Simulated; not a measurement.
**A homologous series of junctions, from (CH2)2 chain with isocyanide ends, between Au (111) faces with adatoms**

Aim: the decay constant of the conductance with molecular length.

Program: an electronic-structure code. Level of theory: DFT PBE, plane waves, PAW; relaxation of a junction, electrodes held but for their tips, in the first sound run; inputs show where later runs differ. Results are calculated unless marked as measured.

**1. Set-up**

The cell holds 84 atoms: 74 Au, 4 C, 2 N and 4 H. Cell: a = 8.825 Å, b = 8.825 Å, c = 31.173 Å, α = 90.0°, β = 90.0°, γ = 60.0°. Electrodes: Au (111) 3x3 face with an adatom; the apex atoms were set 9.894 Å apart; the free molecule is [C-]#[N+]CC[N+]#[C-]. Regions: lower lead, 37 atoms (37 Au); bridge, 10 atoms (4 C, 2 N and 4 H); upper lead, 37 atoms (37 Au). The structure is stacked along c, and the current runs across the ab planes.

**2. Relaxing the junction, 84 atoms, molecule alkane C2, isocyanide ends, units 2**

The bridge and the electrodes' tips relax, while 72 atoms stay at the lead's spacing, so that the ends still repeat as a lead.

File input.yaml:

```yaml
crystal:
  lattice:
    - [8.8246926292, 0.0, 0.0]
    - [4.4123463146, 7.6424079975, 0.0]
    - [0.0, 0.0, 31.1734370939]
  atoms:
    - { symbol: Au, position: [0.722222222, 0.722222222, 0.0] }
    - { symbol: Au, position: [0.722222222, 0.055555556, 0.0] }
    - { symbol: Au, position: [0.722222222, 0.388888889, 0.0] }
    - { symbol: Au, position: [0.055555556, 0.722222222, 0.0] }
    - { symbol: Au, position: [0.055555556, 0.055555556, 0.0] }
    - { symbol: Au, position: [0.055555556, 0.388888889, 0.0] }
    - { symbol: Au, position: [0.388888889, 0.722222222, 0.0] }
    - { symbol: Au, position: [0.388888889, 0.055555556, 0.0] }
    - { symbol: Au, position: [0.388888889, 0.388888889, 0.0] }
    - { symbol: Au, position: [0.833333333, 0.833333333, 0.077045631] }
    - { symbol: Au, position: [0.833333333, 0.166666667, 0.077045631] }
    - { symbol: Au, position: [0.833333333, 0.5, 0.077045631] }
    - { symbol: Au, position: [0.166666667, 0.833333333, 0.077045631] }
    - { symbol: Au, position: [0.166666667, 0.166666667, 0.077045631] }
    - { symbol: Au, position: [0.166666667, 0.5, 0.077045631] }
    - { symbol: Au, position: [0.5, 0.833333333, 0.077045631] }
    - { symbol: Au, position: [0.5, 0.166666667, 0.077045631] }
    - { symbol: Au, position: [0.5, 0.5, 0.077045631] }
    - { symbol: Au, position: [0.944444444, 0.944444444, 0.154091261] }
    - { symbol: Au, position: [0.944444444, 0.277777778, 0.154091261] }
    - { symbol: Au, position: [0.944444444, 0.611111111, 0.154091261] }
    - { symbol: Au, position: [0.277777778, 0.944444444, 0.154091261] }
    - { symbol: Au, position: [0.277777778, 0.277777778, 0.154091261] }
    - { symbol: Au, position: [0.277777778, 0.611111111, 0.154091261] }
    - { symbol: Au, position: [0.611111111, 0.944444444, 0.154091261] }
    - { symbol: Au, position: [0.611111111, 0.277777778, 0.154091261] }
    - { symbol: Au, position: [0.611111111, 0.611111111, 0.154091261] }
    - { symbol: Au, position: [0.055555556, 0.055555556, 0.231136892] }
    - { symbol: Au, position: [0.055555556, 0.388888889, 0.231136892] }
    - { symbol: Au, position: [0.055555556, 0.722222222, 0.231136892] }
    - { symbol: Au, position: [0.388888889, 0.055555556, 0.231136892] }
    - { symbol: Au, position: [0.388888889, 0.388888889, 0.231136892] }
    - { symbol: Au, position: [0.388888889, 0.722222222, 0.231136892] }
    - { symbol: Au, position: [0.722222222, 0.055555556, 0.231136892] }
    - { symbol: Au, position: [0.722222222, 0.388888889, 0.231136892] }
    - { symbol: Au, position: [0.722222222, 0.722222222, 0.231136892] }
    - { symbol: Au, position: [0.5, 0.5, 0.302789328] }
    - { symbol: C, position: [0.466682765, 0.499999794, 0.367390821] }
    - { symbol: "N", position: [0.447510918, 0.499999675, 0.404564672] }
    - { symbol: C, position: [0.424319592, 0.499999585, 0.449948186] }
    - { symbol: C, position: [0.575681014, 0.499999613, 0.47300619] }
    - { symbol: "N", position: [0.552489745, 0.499999517, 0.518389708] }
    - { symbol: C, position: [0.533317656, 0.499999693, 0.555563555] }
    - { symbol: H, position: [0.300004143, 0.615602491, 0.458782591] }
    - { symbol: H, position: [0.415606887, 0.384396768, 0.458782608] }
    - { symbol: H, position: [0.699996529, 0.384396825, 0.464171751] }
    - { symbol: H, position: [0.584393236, 0.615602696, 0.464171765] }
    - { symbol: Au, position: [0.5, 0.5, 0.620165041] }
    - { symbol: Au, position: [0.277777778, 0.277777778, 0.691817477] }
    - { symbol: Au, position: [0.277777778, 0.611111111, 0.691817477] }
    - { symbol: Au, position: [0.277777778, 0.944444444, 0.691817477] }
    - { symbol: Au, position: [0.611111111, 0.277777778, 0.691817477] }
    - { symbol: Au, position: [0.611111111, 0.611111111, 0.691817477] }
    - { symbol: Au, position: [0.611111111, 0.944444444, 0.691817477] }
    - { symbol: Au, position: [0.944444444, 0.277777778, 0.691817477] }
    - { symbol: Au, position: [0.944444444, 0.611111111, 0.691817477] }
    - { symbol: Au, position: [0.944444444, 0.944444444, 0.691817477] }
    - { symbol: Au, position: [0.388888889, 0.388888889, 0.768863108] }
    - { symbol: Au, position: [0.388888889, 0.722222222, 0.768863108] }
    - { symbol: Au, position: [0.388888889, 0.055555556, 0.768863108] }
    - { symbol: Au, position: [0.722222222, 0.388888889, 0.768863108] }
    - { symbol: Au, position: [0.722222222, 0.722222222, 0.768863108] }
    - { symbol: Au, position: [0.722222222, 0.055555556, 0.768863108] }
    - { symbol: Au, position: [0.055555556, 0.388888889, 0.768863108] }
    - { symbol: Au, position: [0.055555556, 0.722222222, 0.768863108] }
    - { symbol: Au, position: [0.055555556, 0.055555556, 0.768863108] }
    - { symbol: Au, position: [0.5, 0.5, 0.845908739] }
    - { symbol: Au, position: [0.5, 0.833333333, 0.845908739] }
    - { symbol: Au, position: [0.5, 0.166666667, 0.845908739] }
    - { symbol: Au, position: [0.833333333, 0.5, 0.845908739] }
    - { symbol: Au, position: [0.833333333, 0.833333333, 0.845908739] }
    - { symbol: Au, position: [0.833333333, 0.166666667, 0.845908739] }
    - { symbol: Au, position: [0.166666667, 0.5, 0.845908739] }
    - { symbol: Au, position: [0.166666667, 0.833333333, 0.845908739] }
    - { symbol: Au, position: [0.166666667, 0.166666667, 0.845908739] }
    - { symbol: Au, position: [0.611111111, 0.611111111, 0.922954369] }
    - { symbol: Au, position: [0.611111111, 0.944444444, 0.922954369] }
    - { symbol: Au, position: [0.611111111, 0.277777778, 0.922954369] }
    - { symbol: Au, position: [0.944444444, 0.611111111, 0.922954369] }
    - { symbol: Au, position: [0.944444444, 0.944444444, 0.922954369] }
    - { symbol: Au, position: [0.944444444, 0.277777778, 0.922954369] }
    - { symbol: Au, position: [0.277777778, 0.611111111, 0.922954369] }
    - { symbol: Au, position: [0.277777778, 0.944444444, 0.922954369] }
    - { symbol: Au, position: [0.277777778, 0.277777778, 0.922954369] }
kpoints:
  mp_grid: { grid: [2, 2, 1] }
scf:
  occupations: { method: fermi_dirac, width: 0.1 }
hamiltonian:
  xc: pbe
relax:
  constraints:
    - { sites: [0, 1, 2, 3, 4, 5, 6, 7, 8, 9, 10, 11, 12, 13, 14, 15, 16, 17, 18, 19, 20, 21, 22, 23, 24, 25, 26, 27, 28, 29, 30, 31, 32, 33, 34, 35, 48, 49, 50, 51, 52, 53, 54, 55, 56, 57, 58, 59, 60, 61, 62, 63, 64, 65, 66, 67, 68, 69, 70, 71, 72, 73, 74, 75, 76, 77, 78, 79, 80, 81, 82, 83] }
  f_tol: 0.05
  max_steps: 35
```

Command:

```
> dft run input.yaml --threads 16 --pin off --max-ram 61440MiB --backend cuda --events-out ev --progress --plain --runs-dir out --max-vram 78GiB
```

Numbers of over 12 decimals in the logs are rounded to 6 here.

Output:

```text
Warning: the atoms were moved onto the symmetric positions of the space group found under crystal.symmetry.tolerance 1.0e-5 (fractional; no operation is sought that the atoms, as they stand in a round, miss by more than twice it, and no atom is moved by as much as it), and the run uses the moved positions. Before a round's move an operation carried an atom to 5.96e-6 Å from where it should land, the largest such dist [...]
[...]
SCF 1 converged in 8 iterations: F = -974875.084160 eV  dr2 = 5.47e-6
[...]
SCF 2 converged in 5 iterations: F = -974875.156572 eV  dr2 = 4.91e-5
[...]
SCF 3 converged in 6 iterations: F = -974875.183347 eV  dr2 = 1.26e-6
[...]
SCF 4 converged in 5 iterations: F = -974875.189294 eV  dr2 = 1.83e-6
[...]
SCF 5 converged in 5 iterations: F = -974875.191883 eV  dr2 = 1.43e-6
[...]
SCF 6 converged in 7 iterations: F = -974875.194872 eV  dr2 = 1.07e-8
[...]
SCF 7 converged in 7 iterations: F = -974875.195409 eV  dr2 = 2.62e-8
[...]
SCF converged after 7 iterations
[...]
- { symbol: Au, position: [0.611111111, 0.277778, 0.154091] }
    - { symbol: Au, position: [0.611111111, 0.611111, 0.154091] }
    - { symbol: Au, position: [0.055556, 0.055556, 0.231137] }
    - { symbol: Au, position: [0.055556, 0.388889, 0.231137] }
    - { symbol: Au, position: [0.055556, 0.722222, 0.231137] }
    - { symbol: Au, position: [0.388889, 0.055556, 0.231137] }
    - { symbol: Au, position: [0.388889, 0.388889, 0.231137] }
    - { symbol: Au, position: [0.388889, 0.722222, 0.231137] }
    - { symbol: Au, position: [0.722222, 0.055556, 0.231137] }
    - { symbol: Au, position: [0.722222, 0.388889, 0.231137] }
    - { symbol: Au, position: [0.722222, 0.722222, 0.231137] }
    - { symbol: Au, position: [0.500330, 0.499729, 0.302613] }
    - { symbol: C, position: [0.485785, 0.499852, 0.365374] }
    - { symbol: N, position: [0.468115, 0.499899, 0.402898] }
    - { symbol: C, position: [0.428721, 0.500010, 0.447031] }
    - { symbol: C, position: [0.571279, 0.499990, 0.475924] }
    - { symbol: N, position: [0.531885, 0.500101, 0.520056] }
    - { symbol: C, position: [0.514215, 0.500148, 0.557581] }
    - { symbol: H, position: [0.301179, 0.616291, 0.453841] }
    - { symbol: H, position: [0.417299, 0.383838, 0.453864] }
    - { symbol: H, position: [0.698821, 0.383709, 0.469113] }
    - { symbol: H, position: [0.582701, 0.616162, 0.469090] }
    - { symbol: Au, position: [0.499670, 0.500271, 0.620342] }
    - { symbol: Au, position: [0.277778, 0.277778, 0.691817] }
    - { symbol: Au, position: [0.277777778, 0.611111, 0.691817] }
    - { symbol: Au, position: [0.277778, 0.944444, 0.691817] }
    - { symbol: Au, position: [0.611111111, 0.277778, 0.691817] }
    - { symbol: Au, position: [0.611111111, 0.611111, 0.691817] }
    - { symbol: Au, position: [0.611111111, 0.944444, 0.691817] }
    - { symbol: Au, position: [0.944444, 0.277778, 0.691817] }
    - { symbol: Au, position: [0.944444, 0.611111, 0.691817] }
    - { symbol: Au, position: [0.944444, 0.944444, 0.691817] }
    - { symbol: Au, position: [0.388889, 0.388889, 0.768863] }
    - { symbol: Au, position: [0.388889, 0.722222, 0.768863] }
    - { symbol: Au, position: [0.388889, 0.055556, 0.768863] }
    - { symbol: Au, position: [0.722222, 0.388889, 0.768863] }
    - { symbol: Au, position: [0.722222, 0.722222, 0.768863] }
    - { symbol: Au, position: [0.722222, 0.055556, 0.768863] }
    - { symbol: Au, position: [0.055556, 0.388889, 0.768863] }
    - { symbol: Au, position: [0.055556, 0.722222, 0.768863] }
    - { symbol: Au, position: [0.055556, 0.055556, 0.768863] }
    - { symbol: Au, position: [0.5, 0.5, 0.845909] }
    - { symbol: Au, position: [0.500000, 0.833333, 0.845909] }
    - { symbol: Au, position: [0.5, 0.166667, 0.845909] }
    - { symbol: Au, position: [0.833333, 0.5, 0.845909] }
    - { symbol: Au, position: [0.833333, 0.833333, 0.845909] }
    - { symbol: Au, position: [0.833333, 0.166667, 0.845909] }
    - { symbol: Au, position: [0.166666667, 0.5, 0.845909] }
    - { symbol: Au, position: [0.166666667, 0.833333, 0.845909] }
    - { symbol: Au, position: [0.166666667, 0.166667, 0.845909] }
    - { symbol: Au, position: [0.611111111, 0.611111, 0.922954] }
    - { symbol: Au, position: [0.611111111, 0.944444, 0.922954] }
    - { symbol: Au, position: [0.611111111, 0.277778, 0.922954] }
    - { symbol: Au, position: [0.944444, 0.611111, 0.922954] }
    - { symbol: Au, position: [0.944444, 0.944444, 0.922954] }
    - { symbol: Au, position: [0.944444, 0.277778, 0.922954] }
    - { symbol: Au, position: [0.277777778, 0.611111, 0.922954] }
    - { symbol: Au, position: [0.277778, 0.944444, 0.922954] }
    - { symbol: Au, position: [0.277778, 0.277778, 0.922954] }
```

The job ended after 16 s (1 × NVIDIA GB200 with 16 threads of Arm Neoverse V2, shared host; peak memory 1.9 GiB).

The steps of the relaxation:

| step | energy less that of the first step (eV) | largest force component (eV/Å) |
| --- | --- | --- |
| 1 | 0.0000 | 1.3916 |
| 2 | -0.0724 | 0.4488 |
| 3 | -0.0992 | 0.2345 |
| 4 | -0.1051 | 0.1323 |
| 5 | -0.1077 | 0.0687 |
| 6 | -0.1107 | 0.0673 |
| 7 | -0.1112 | 0.0297 |

The atoms that moved most (Å):

| atom | dx | dy | dz | length |
| --- | --- | --- | --- | --- |
| N42 | -0.181 | 0.001 | 0.052 | 0.189 |
| N39 | 0.181 | -0.001 | -0.052 | 0.189 |
| C43 | -0.168 | 0.001 | 0.063 | 0.179 |
| C38 | 0.168 | -0.001 | -0.063 | 0.179 |
| H46 | -0.013 | -0.005 | 0.154 | 0.155 |
| H44 | 0.013 | 0.005 | -0.154 | 0.155 |
| H45 | 0.012 | -0.004 | -0.153 | 0.154 |
| H47 | -0.012 | 0.004 | 0.153 | 0.154 |

Numbers from this step:

```
energy at zero smearing : -974874.5954 eV
```

The largest force component on a free atom ends at 0.030 eV/Å, under the limit of 0.05. The apex atoms end 9.90 Å apart, and their nearest bridge atoms lie at 1.96 Å (Au–C) and 1.96 Å (Au–C).

[end of part 1 of 5]

[Logs are printed without paths, hosts, clocks, repeated set-up lines and the standing remarks that a program may print on its own settings, such as how far it seeks lower states.]

[Hosts, paths, dates, database ids (printed as entryN), source tags and the programs' standing remarks are cut or masked in the printed files.]
